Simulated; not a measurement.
# Y chain started as a zigzag: period, moment and channels by functional

Aim: how far do the period, the moment and the conductance of the Y chain started as a zigzag depend on the functional, the datasets and spin-orbit coupling, and at what cost?

Method: DFT PBE, plane waves, PAW; relaxation of a chain's period, in the first sound run; inputs show where later runs differ.

## 1. The starting structure

The cell holds 2 atoms: 2 Y. Cell: a = 9.000 Å, b = 7.500 Å, c = 6.375 Å, α = 90.0°, β = 90.0°, γ = 90.0°. Vacuum lies along a and b. The structure's axis is c.

## 2. Relaxing the period, level PBE, cutoff 420 eV

Band widths follow the bond lengths, so the chain is relaxed first. The atoms and the third cell vector are free; the box across stays fixed as vacuum. Moments are seeded so that a magnetic state can form if it lies lower. A Fermi-Dirac smearing is set since the result may be a metal. The pressure printed is a third of the stress's trace over the whole box, vacuum included; only the stress along the axis is relaxed.

File input.yaml:

```yaml
crystal:
  lattice:
    - [9.0, 0.0, 0.0]
    - [0.0, 7.5, 0.0]
    - [0.0, 0.0, 6.3748816204]
  atoms:
    - { symbol: "Y", position: [0.40584487, 0.5, 0.0], spin: 1.0 }
    - { symbol: "Y", position: [0.59415513, 0.5, 0.5], spin: 1.0 }
magnetization:
  spin_polarized: true
kpoints:
  mp_grid: { grid: [1, 1, 13] }
scf:
  occupations: { method: fermi_dirac, width: 0.05 }
hamiltonian:
  xc: pbe
relax:
  cell: { fix: [a, b, alpha, beta, gamma] }
  max_steps: 60
```

Started as:

```
$ dft run input.yaml --threads 4 --pin off --max-ram 8192MiB --backend cpu --events-out ev --progress --plain --runs-dir out
```

Numbers of over 12 decimals in the logs are rounded to 6 here.

Output:

```text
Engine: dft, x86_64-unknown-linux-gnu
Pseudopotentials: kind: paw
Pseudopotential: Y, paw, valence charge 11, recommended cutoff 420 eV (normal), Y.paw
Functional definition: PBE
  parameter kappa = 0.804
  parameter beta = 0.066725
  exchange = pbe_x(kappa = kappa, mu = beta*pi^2/3)
  correlation = pbe_c(beta = beta)
Crystal: 2 atoms, lattice volume = 430.305 Å³
Basis set: ecut = 420 eV, 8439 PW (Γ), exchange–correlation on 128×108×90 points (8 copies of the dense FFT grid, shifted against one another)
Bands: 16, of which v1, the nominal top of the filled ones, is band 11 counted from 1 (10 counted from 0)
Symmetry: 8 space group operations
Space group: Pmma (ITA 51), of the structure as read, at distance tolerance 7.5e-5 Å
Magnetic group: BNS 51.289 (UNI 387), of the structure as read, at distance tolerance 7.5e-5 Å
k-points: 7 of 13
Non-local potential: Y, projectors of the file, l = 0: 3, l = 1: 2, l = 2: 2, l = 3: 1
PAW form: soft (Blöchl's): semilocal exchange-correlation on the pseudo side does not see the compensation charge
PAW one-centre angular grid: Y, 590 points (default); XC on 64 Gauss nodes
Initial density: superposition of atomic densities (neutral atoms: chi_scale 0, normalization atom)
Starting moments: Σ|m| = 2 μB on 2 of 2 sites
Initial wavefunctions: pseudopotential atomic-orbital guess
Functional: x = pbe(κ = 0.804, μ = 0.219515), c = pbe(β = 0.066725)
SCF iter   1: F=—  HF=-7691.569004 eV  |F-HF|=—  |Δ(HF+E_count)|=         —  Δρ=9.21e-3 (↑9.21e-3 ↓4.84e-3)  dr2=2.59e0  dr2_m=4.15e-2  M=2.606 μB ∫|m|=2.606 μB  β_m=0.30  ethr=3.10e-3  ⟨swp⟩=6.4  Hψ=1081  notcnv=0
Mixer restart at iter 1: flushing history
preconditioner: auto → LDOS  [metal: Δε(μ)=0.055 eV  Ē_g=1.506 eV  σ=0.050 eV  W_gap=0.26  n_scr=32 (ndim 8)  ℏωp=4.4 eV  f_vac=0.477  D(μ)=7.54/eV (n_scr^D=38)]
spin=Collinear: LDOS preconditioning applied to the charge; magnetization (m = ρ↑ − ρ↓) channel mixes plain (no charge-response kernel on spin).
SCF iter   2: F=—  HF=-7691.372472 eV  |F-HF|=—  |Δ(HF+E_count)|=   1.97e-1  Δρ=6.76e-3 (↑6.76e-3 ↓3.18e-3)  dr2=1.34e0  dr2_m=2.61e-2  M=2.763 μB ∫|m|=2.763 μB  β_m=0.65  ethr=3.10e-3  ⟨swp⟩=1.5  Hψ=361  notcnv=0
SCF iter   3: F=—  HF=-7691.259066 eV  |F-HF|=—  |Δ(HF+E_count)|=   1.13e-1  Δρ=1.18e-3 (↑1.18e-3 ↓9.88e-4)  dr2=1.38e-2  dr2_m=1.14e-3  M=3.071 μB ∫|m|=3.076 μB  β_m=0.76  ethr=3.10e-3  ⟨swp⟩=3.0  Hψ=402  notcnv=0
SCF iter   4: F=—  HF=-7691.279684 eV  |F-HF|=—  |Δ(HF+E_count)|=         —  Δρ=5.65e-4 (↑5.65e-4 ↓2.82e-4)  dr2=4.49e-3  dr2_m=3.56e-4  M=3.104 μB ∫|m|=3.118 μB  β_m=0.76  ethr=6.28e-5  ⟨swp⟩=3.1  Hψ=466  notcnv=0
Mixer restart at iter 4: flushing history
SCF iter   5: F=—  HF=-7691.281834 eV  |F-HF|=—  |Δ(HF+E_count)|=   2.15e-3  Δρ=2.98e-4 (↑2.98e-4 ↓1.74e-4)  dr2=1.30e-3  dr2_m=1.23e-4  M=3.114 μB ∫|m|=3.135 μB  β_m=0.88  ethr=2.04e-5  ⟨swp⟩=2.0  Hψ=295  notcnv=0
SCF iter   6: F=—  HF=-7691.283167 eV  |F-HF|=—  |Δ(HF+E_count)|=   1.33e-3  Δρ=9.92e-5 (↑9.92e-5 ↓9.04e-5)  dr2=1.07e-4  dr2_m=9.79e-6  M=3.121 μB ∫|m|=3.150 μB  β_m=0.78  ethr=5.89e-6  ⟨swp⟩=2.0  Hψ=377  notcnv=0
SCF iter   7: F=—  HF=-7691.283223 eV  |F-HF|=—  |Δ(HF+E_count)|=   5.52e-5  Δρ=4.47e-5 (↑4.47e-5 ↓3.20e-5)  dr2=5.97e-6  dr2_m=4.72e-6  M=3.122 μB ∫|m|=3.153 μB  β_m=0.88  ethr=4.87e-7  ⟨swp⟩=2.0  Hψ=369  notcnv=0
SCF iter   8: F=—  HF=-7691.283267 eV  |F-HF|=—  |Δ(HF+E_count)|=   4.44e-5  Δρ=2.62e-5 (↑2.62e-5 ↓1.84e-5)  dr2=1.27e-6  dr2_m=1.71e-6  M=3.122 μB ∫|m|=3.155 μB  β_m=0.94  ethr=2.71e-8  ⟨swp⟩=3.3  Hψ=544  notcnv=0
SCF iter   9: F=—  HF=-7691.283285 eV  |F-HF|=—  |Δ(HF+E_count)|=   1.80e-5  Δρ=1.23e-5 (↑1.23e-5 ↓7.93e-6)  dr2=3.64e-7  dr2_m=3.41e-7  M=3.122 μB ∫|m|=3.156 μB  β_m=0.97  ethr=5.77e-9  ⟨swp⟩=3.0  Hψ=448  notcnv=0
SCF iter  10: F=—  HF=-7691.283289 eV  |F-HF|=—  |Δ(HF+E_count)|=   4.07e-6  Δρ=3.41e-6 (↑3.41e-6 ↓2.23e-6)  dr2=5.11e-8  dr2_m=2.56e-8  M=3.122 μB ∫|m|=3.157 μB  β_m=0.98  ethr=1.66e-9  ⟨swp⟩=3.0  Hψ=447  notcnv=0
SCF iter  11: F=—  HF=-7691.283289 eV  |F-HF|=—  |Δ(HF+E_count)|=   3.79e-7  Δρ=6.86e-7 (↑6.86e-7 ↓6.29e-7)  dr2=5.44e-9  dr2_m=9.55e-10  M=3.122 μB ∫|m|=3.157 μB  β_m=0.99  ethr=2.32e-10  ⟨swp⟩=3.1  Hψ=453  notcnv=0
SCF iter  12: F=-7691.283289 eV  HF=-7691.283289 eV  |F-HF|=5.04e-8  |Δ(HF+E_count)|=   1.94e-8  Δρ=2.95e-7 (↑2.95e-7 ↓1.73e-7)  dr2=4.02e-10  dr2_m=1.39e-10  M=3.122 μB ∫|m|=3.157 μB  ethr=2.47e-11  ⟨swp⟩=1.9  Hψ=777  notcnv=0
SCF 1 converged in 12 iterations: F = -7691.283289 eV  dr2 = 4.02e-10
  greatest PAW one-centre occupation: 0.994 electrons in one spin orbital (limit 2), on the Y atom at site 1 (counted from 0), in its partial waves of l = 0
relax step   1: F+E_penalty+E_count = -7691.28328928 eV  Δ(F+E_penalty+E_count) = +0.000e0 eV  max|allowed force component| = 5.559e-1 eV/Å  Δτ_max = 0.0000 Å  P = -0.773 GPa  Ω = 430.305 Å³  fix = [a, b, alpha, beta, gamma]  reactions: a -0.532, b -0.369 GPa  (12 SCF iters, dr2 threshold 1.00e-7 eV, accepted)
Crystal: 2 atoms, lattice volume = 421.765 Å³
Basis set: ecut = 420 eV, 8251 PW (Γ), exchange–correlation on 128×108×90 points (8 copies of the dense FFT grid, shifted against one another)
Initial density: handed on by an earlier stage of this run
Starting moments: Σ|m| = 2 μB on 2 of 2 sites; this step starts from the density that it was given
Initial wavefunctions: those handed on with the density
iter 1 solved again at ethr=5.15e-5 eV; its pass at ethr=3.10e-3 eV (dr2=1.13e-2 eV) is discarded
SCF iter   1: F=—  HF=-7691.428377 eV  |F-HF|=—  |Δ(HF+E_count)|=         —  Δρ=1.92e-3 (↑1.92e-3 ↓1.44e-3)  dr2=1.27e-2  dr2_m=8.36e-3  M=3.211 μB ∫|m|=3.222 μB  β_m=0.30  ethr=5.15e-5  ⟨swp⟩=1.1  Hψ=1508  notcnv=0
preconditioner: auto → LDOS  [metal: Δε(μ)=0.091 eV  Ē_g=1.550 eV  σ=0.050 eV  W_gap=0.39  n_scr=32 (ndim 8)  ℏωp=4.4 eV  f_vac=0.500  D(μ)=4.97/eV (n_scr^D=20)]
spin=Collinear: LDOS preconditioning applied to the charge; magnetization (m = ρ↑ − ρ↓) channel mixes plain (no charge-response kernel on spin).
SCF iter   2: F=—  HF=-7691.435403 eV  |F-HF|=—  |Δ(HF+E_count)|=   7.03e-3  Δρ=1.41e-3 (↑1.41e-3 ↓1.03e-3)  dr2=5.78e-3  dr2_m=4.65e-3  M=3.236 μB ∫|m|=3.245 μB  β_m=0.63  ethr=5.15e-5  ⟨swp⟩=1.9  Hψ=307  notcnv=0
SCF iter   3: F=—  HF=-7691.443403 eV  |F-HF|=—  |Δ(HF+E_count)|=   8.00e-3  Δρ=2.27e-4 (↑2.27e-4 ↓2.02e-4)  dr2=3.21e-4  dr2_m=1.29e-4  M=3.300 μB ∫|m|=3.304 μB  β_m=0.78  ethr=2.63e-5  ⟨swp⟩=2.4  Hψ=414  notcnv=0
[...]
SCF iter  10: F=—  HF=-7691.628703 eV  |F-HF|=—  |Δ(HF+E_count)|=   8.97e-7  Δρ=6.23e-6 (↑6.23e-6 ↓3.09e-6)  dr2=2.54e-7  dr2_m=3.97e-8  M=3.602 μB ∫|m|=3.602 μB  β_m=0.98  ethr=9.27e-11  ⟨swp⟩=3.1  Hψ=667  notcnv=0
iter 11 did not close the SCF: its close was put off for a magnetic moment that had not settled (scf_convergence_deferred on its scf_iter line)
SCF iter  11: F=-7691.628703 eV  HF=-7691.628703 eV  |F-HF|=1.03e-8  |Δ(HF+E_count)|=   1.57e-7  Δρ=2.94e-6 (↑2.94e-6 ↓1.46e-6)  dr2=5.23e-8  dr2_m=7.26e-9  M=3.602 μB ∫|m|=3.602 μB  β_m=0.99  ethr=9.27e-11  ⟨swp⟩=2.0  Hψ=806  notcnv=0
SCF iter  12: F=-7691.628703 eV  HF=-7691.628703 eV  |F-HF|=6.56e-9  |Δ(HF+E_count)|=   4.56e-8  Δρ=9.11e-7 (↑9.11e-7 ↓7.07e-7)  dr2=1.17e-8  dr2_m=3.15e-10  M=3.602 μB ∫|m|=3.602 μB  ethr=9.27e-11  ⟨swp⟩=2.0  Hψ=720  notcnv=0
SCF 3 converged in 12 iterations: F = -7691.628703 eV  dr2 = 1.17e-8
relax step   3: F+E_penalty+E_count = -7691.62870303 eV  Δ(F+E_penalty+E_count) = -1.847e-1 eV  max|allowed force component| = 5.184e-2 eV/Å  Δτ_max = 0.1950 Å  P = -0.357 GPa  Ω = 407.255 Å³  energy of the carried Pulay correction = +6.091e-5 eV  fix = [a, b, alpha, beta, gamma]  reactions: a -0.110, b -0.381 GPa  (12 SCF iters, dr2 threshold 2.00e-7 eV, accepted)
[...]
relax step   4: F+E_penalty+E_count = -7691.67124732 eV  Δ(F+E_penalty+E_count) = -4.254e-2 eV  max|allowed force component| = 1.274e-1 eV/Å  Δτ_max = 0.0286 Å  P = -0.216 GPa  Ω = 392.165 Å³  energy of the carried Pulay correction = +1.026e-4 eV  fix = [a, b, alpha, beta, gamma]  reactions: a -0.086, b -0.379 GPa  (8 SCF iters, dr2 threshold 2.00e-7 eV, accepted)
[...]
relax step   5: F+E_penalty+E_count = -7691.67998555 eV  Δ(F+E_penalty+E_count) = -8.738e-3 eV  max|allowed force component| = 1.458e-1 eV/Å  Δτ_max = 0.1026 Å  P = -0.273 GPa  Ω = 381.373 Å³  energy of the carried Pulay correction = +1.334e-4 eV  fix = [a, b, alpha, beta, gamma]  reactions: a -0.267, b -0.374 GPa  (9 SCF iters, dr2 threshold 2.00e-7 eV, accepted)
[...]
relax step   6: F+E_penalty+E_count = -7691.68580263 eV  Δ(F+E_penalty+E_count) = -5.817e-3 eV  max|allowed force component| = 9.526e-3 eV/Å  Δτ_max = 0.0328 Å  P = -0.186 GPa  Ω = 380.424 Å³  energy of the carried Pulay correction = +1.362e-4 eV  fix = [a, b, alpha, beta, gamma]  reactions: a -0.179, b -0.383 GPa  (7 SCF iters, dr2 threshold 2.00e-7 eV, accepted)
Basis set: ecut = 420 eV, 7473 PW (Γ), exchange–correlation on 128×108×80 points (8 copies of the dense FFT grid, shifted against one another)
Initial wavefunctions: pseudopotential atomic-orbital guess (no wavefunctions were taken with the density)
iter 1 solved again at ethr=2.13e-7 eV; its pass at ethr=3.10e-3 eV (dr2=4.68e-5 eV) is discarded
SCF iter   1: F=—  HF=-7691.685760 eV  |F-HF|=—  |Δ(HF+E_count)|=         —  Δρ=7.14e-6 (↑6.88e-6 ↓7.14e-6)  dr2=9.98e-8  dr2_m=3.22e-8  M=3.705 μB ∫|m|=3.705 μB  β_m=0.65  ethr=2.13e-7  ⟨swp⟩=3.9  Hψ=1833  notcnv=0
preconditioner: auto → Resta (q_TF=auto, 1.697 Å⁻¹)  ε∞=8.4  [insulator: Δε(μ)=0.164 eV  Ē_g=1.715 eV  σ=0.050 eV  W_gap=0.60  n_scr=34 (ndim 8)  ℏωp=4.7 eV  f_vac=0.508  D(μ)=2.08/eV (n_scr^D=4)  ε∞_Penn≈8.4]
spin=Collinear: Resta preconditioning applied to the charge; magnetization (m = ρ↑ − ρ↓) channel mixes plain (no charge-response kernel on spin).
SCF iter   2: F=—  HF=-7691.685692 eV  |F-HF|=—  |Δ(HF+E_count)|=   6.77e-5  Δρ=2.61e-6 (↑2.58e-6 ↓2.61e-6)  dr2=3.32e-8  dr2_m=4.64e-9  M=3.705 μB ∫|m|=3.705 μB  β_m=0.65  ethr=4.53e-10  ⟨swp⟩=2.8  Hψ=404  notcnv=0
SCF iter   3: F=—  HF=-7691.685693 eV  |F-HF|=—  |Δ(HF+E_count)|=   1.80e-7  Δρ=3.92e-7 (↑3.92e-7 ↓3.39e-7)  dr2=1.07e-8  dr2_m=5.05e-11  M=3.705 μB ∫|m|=3.705 μB  β_m=0.82  ethr=1.51e-10  ⟨swp⟩=2.4  Hψ=304  notcnv=0
SCF iter   4: F=—  HF=-7691.685693 eV  |F-HF|=—  |Δ(HF+E_count)|=   5.64e-8  Δρ=1.82e-7 (↑1.82e-7 ↓1.74e-7)  dr2=2.21e-9  dr2_m=1.23e-11  M=3.705 μB ∫|m|=3.705 μB  β_m=0.91  ethr=4.84e-11  ⟨swp⟩=2.9  Hψ=295  notcnv=0
SCF iter   5: F=—  HF=-7691.685693 eV  |F-HF|=—  |Δ(HF+E_count)|=   1.14e-8  Δρ=6.17e-8 (↑6.17e-8 ↓4.88e-8)  dr2=1.90e-10  dr2_m=2.76e-12  M=3.705 μB ∫|m|=3.705 μB  β_m=0.96  ethr=1.00e-11  ⟨swp⟩=2.9  Hψ=299  notcnv=0
SCF iter   6: F=—  HF=-7691.685693 eV  |F-HF|=—  |Δ(HF+E_count)|=  7.29e-10  Δρ=2.67e-8 (↑2.67e-8 ↓2.67e-8)  dr2=5.03e-11  dr2_m=3.94e-13  M=3.705 μB ∫|m|=3.705 μB  β_m=0.98  ethr=1.00e-12  ⟨swp⟩=2.7  Hψ=292  notcnv=0
SCF iter   7: F=-7691.685693 eV  HF=-7691.685693 eV  |F-HF|=1.09e-11  |Δ(HF+E_count)|=  5.18e-11  Δρ=1.25e-8 (↑1.25e-8 ↓1.13e-8)  dr2=5.91e-12  dr2_m=4.87e-14  M=3.705 μB ∫|m|=3.705 μB  ethr=1.00e-12  ⟨swp⟩=4.7  Hψ=921  notcnv=0
SCF 7 converged in 7 iterations: F = -7691.685693 eV  dr2 = 5.91e-12
relax step   7: F+E_penalty+E_count = -7691.68569270 eV  Δ(F+E_penalty+E_count) = +1.099e-4 eV  max|allowed force component| = 9.432e-3 eV/Å  Δτ_max = 0.0000 Å  P = -0.186 GPa  Ω = 380.424 Å³  fix = [a, b, alpha, beta, gamma]  reactions: a -0.179, b -0.383 GPa  stress off target by 4.32e-3 GPa on what of the cell is left free  SCF on the basis re-selected at this cell (its energy is not comparable with the rows above)  (7 SCF iters)
basis re-selected at this cell: Δ(F+E_penalty+E_count) = +1.099e-4 eV, ΔP = -0.000 GPa vs the last step (what re-selecting the basis moved, of the pressure what is left beyond the Pulay correction that the steps carried, after the strain that the cell walked since its last selection, with what the two solves' SCF thresholds leave and, on support functions, any second-order correction that the steps lacked; it is no measure of the basis error at this ecutwfc). The dense FFT grid was sized anew with the basis: this SCF ran on 64×54×40 points, the steps before it on 64×54×45, so part of this shift can come from that change (see relax.cell in the input reference). [rest of the remark cut]
SCF converged after 7 iterations
Magnetization: 3.7048 μB (12.8524 up, 9.1476 down)
Absolute magnetization: 3.7049 μB (∫|ρ↑−ρ↓|, with the PAW one-centre terms)
Spin contamination: 0.0216 ħ² per cell (⟨S²⟩ above its minimum at these occupations)
Per-site moments (μB) at R_I (Å): [(0.871776, 1.284157), (0.871776, 1.284157)]
Free energy (F): -7691.685693 eV
Harris-Foulkes:  -7691.685693 eV  (|F-HF|=1.09e-11)
Internal energy: -7691.666119 eV  (E = F + TS)
E sigma→0 (E₀):  -7691.675906 eV
Entropy (-TS):   -0.019574 eV (-9.787 meV/atom)
Fermi energy:    -0.568070 eV
--- Per-component energies (eV) ---
  E_band       = -477.413484
  E_kinetic    = 607.536479
  E_local      = -3064.615895  (includes V_loc(G=0)·N_el)
  E_nonlocal   = 102.280426
  E_hartree    = 1187.969232
  E_xc         = -341.672584
  E_vxc        = -391.524405  (∫ρ·V_xc dr)
  E_paw        = -5651.124723  (= ΣΔE_a)
  E_vpaw       = -107.028589  (= ΣTr[D̂ρ^β])
  E_aug_tail   = 0.000006  (compensation charges beyond the density's cutoff)
  E_ewald      = -532.039060
  E_smearing   = -0.019574  (= −TS)
  E_closure    = -0.000000  (closes the sum)
  Σ components = -7691.685693   (vs F -7691.685693, Δ=0.00e0)
--- Forces (eV/Å), atoms counted from 1 ---
  atom   1  Y      0.00943195    -0.00000000    -0.00000000
  atom   2  Y     -0.00943195     0.00000000     0.00000000
  max |Σ_I F_I| component: 3.79e-29 eV/Å
--- Stress (GPa, compression-positive) ---
       -0.178805      -0.000000      -0.000000
       -0.000000      -0.383382       0.000000
       -0.000000       0.000000       0.004324
  P = ⅓ Tr σ = -0.1860 GPa (-1.860 kbar)
--- Relaxed structure (6 steps of the walk, 6 accepted, 1 SCFs on fresh bases) ---
  F+E_penalty+E_count = -7691.68569270 eV   max|allowed force component| = 9.432e-3 eV/Å   (the final SCF, on the basis selected at the relaxed cell)
  cell:  # Å, volume = 380.4238 Å³
    - [9.0, 0, 0]
    - [0, 7.5, 0]
    - [0, 0, 5.635908]
  atoms:
    - { symbol: Y, position: [0.426495, 0.5, 0] }
    - { symbol: Y, position: [0.573505, 0.5, 0.500000] }
```

Run time: 64 s. Hardware: 4 threads of AMD EPYC 7R43, shared host; peak memory 0.71 GiB; 1.9 min of CPU time.

Relaxation path:

```
step  energy less that of the first step (eV)  largest force component (eV/Å)  pressure (GPa)  volume (Å³)
   1                                   0.0000                          0.5559           -0.77       430.30
   2                                  -0.1607                          0.4605           -0.67       421.76
   3                                  -0.3454                          0.0518           -0.36       407.25
   4                                  -0.3880                          0.1274           -0.22       392.16
   5                                  -0.3967                          0.1458           -0.27       381.37
   6                                  -0.4025                          0.0095           -0.19       380.42
  7*                                  -0.4024                          0.0094           -0.19       380.42
```

Relaxation steps marked * repeat the geometry before them on a plane-wave basis chosen anew for their cell, so energy and pressure can jump there.

Forces are held to the 8 operations that the run works with; a distortion that breaks them can't arise in this run.

```
cell as run  before  after   change
      c (Å)   6.375  5.636  -11.6 %
```

The atoms that moved most (Å, along periodic axes as changes of fractional coordinates times the final cell, across vacuum about the mean position):

```
atom      dx     dy     dz  length
  Y1   0.186  0.000  0.000   0.186
  Y2  -0.186  0.000  0.000   0.186
```

Final coordinates:

```cif
data_structure
_symmetry_space_group_name_H-M 'P 1'
_symmetry_Int_Tables_number 1
_cell_length_a 9.0000
_cell_length_b 7.5000
_cell_length_c 5.6359
_cell_angle_alpha 90.000
_cell_angle_beta 90.000
_cell_angle_gamma 90.000
_cell_volume 380.42
loop_
_atom_site_label
_atom_site_type_symbol
_atom_site_fract_x
_atom_site_fract_y
_atom_site_fract_z
_atom_site_occupancy
Y1 Y 0.42649 0.50000 0.00000 1
Y2 Y 0.57351 0.50000 0.50000 1
```

Numbers from this step:

| Item | Value |
| --- | --- |
| energy at zero smearing | -7691.6759 eV |
| total moment | 3.705 μB |
| absolute moment | 3.705 μB |
| cell length along the wire | 5.636 Å |

Site moment by atom:

```
atom  site moment (μB)
  Y1             0.872
  Y2             0.872
```

The cell's length comes to 5.636 Å with an absolute moment of 3.70 μB a cell.

(Part 1 of 4 ends here.)

[Logs are printed without paths, hosts, clocks, repeated set-up lines and the standing remarks that a program may print on its own settings, such as how far it seeks lower states.]

[Hosts, paths, dates, database ids (printed as entryN), source tags and the programs' standing remarks are cut or masked in the printed files.]
